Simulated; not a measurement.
# 1T-IrS2 3 layers, AA: dipole of the cell against applied field, fitted and tested on a withheld row

System: 1T-IrS2 3 layers, AA, 6 S and 3 Ir in the cell. Cell as run: a = 3.474, b = 3.474, c = 29.568 Å, angles 90.0, 90.0, 120.0°, 9 atoms. From the study “3-layer 1T-IrS2 (AA) in a perpendicular field”.

Method: plane-wave DFT, PBEsol-D3(BJ), built-in PAW; response to a field along the normal, atoms held. The program's warnings: xc potential rough in thin density. There is no gap over 0.03 eV, with or without the field. The first relaxation ran with spin and lost its moment, and the later runs have none; other magnetic states were not tried. Spin-orbit coupling is left out, which matters for the bands of elements this heavy.

The table, with one value held back:

| applied field (V/Å) | dipole of the cell (e·Å) |
| --- | --- |
| -0.05 | -0.0395 |
| 0 | 0.0000 |
| 0.05 | 0.0395 |
| 0.1 | 0.0790 |
| 0.2 | 0.1581 |
| 0.3 | ? |

Choose a law, fit it, and give the withheld dipole of the cell (applied field = 0.3 V/Å).

**Law.** In a weak field the induced dipole is proportional to the field, so the points should lie on a straight line whose intercept is the permanent dipole. In symbols, p = c0 + c1 F, with dipole of the cell in e·Å.

**Fit.** Least squares on 5 rows: the means are 0.06 for F and 0.04742 for the value; the sums about the means are Sxx = 0.037 and Sxy = 0.029244. So c1 = Sxy/Sxx = 0.790378 and c0 = 0.04742 − c1 × 0.06 = -2.7027e-6.

| applied field (V/Å) | computed | fit | computed − fit |
| --- | --- | --- | --- |
| -0.05 | -0.0395 | -0.03952 | 0.00002 |
| 0 | 0.0000 | 0.00000 | 0.00000 |
| 0.05 | 0.0395 | 0.03952 | -0.00002 |
| 0.1 | 0.0790 | 0.07904 | -0.00004 |
| 0.2 | 0.1581 | 0.15807 | 0.00003 |

The slope, 0.79 e Å²/V, is the response of the cell; times 14.40 eV Å it is a polarisability volume α of 11.4 Å³. Over the cell's area of 10.45 Å², 4πα/A = 13.7 Å, which in a slab model is d (1 − 1/ε).

**Prediction.** At applied field = 0.3 V/Å the law predicts 0.23711 e·Å. The computed value is 0.2372 e·Å, 0.00009 above the prediction (under 0.1 % of it). The row lies beyond the fitted rows, so this is an extrapolation. The miss is 3.8 times the rms residual of the fit, 0.00002.

Measured cost of this study's runs, whether or not they are used above (PBEsol-D3(BJ), IrS2, 9 atoms, k-mesh 18×18×1, cutoff 420 eV), all on 4 threads of Arm Neoverse V1, shared host:

| run | runs | wall time |
| --- | --- | --- |
| SCF, bands and DOS | 2 | 55 to 57 s each |
| SCF and bands | 4 | 36 to 37 s each |

[Hosts, paths, dates, database ids (printed as entryN), source tags and the programs' standing remarks are cut or masked in the printed files.]

[Maps of the electrostatic potential energy from the program leave out the sawtooth potential of an applied field or a dipole correction, so their vacuum need not be flat; planar profiles and work functions include it.]
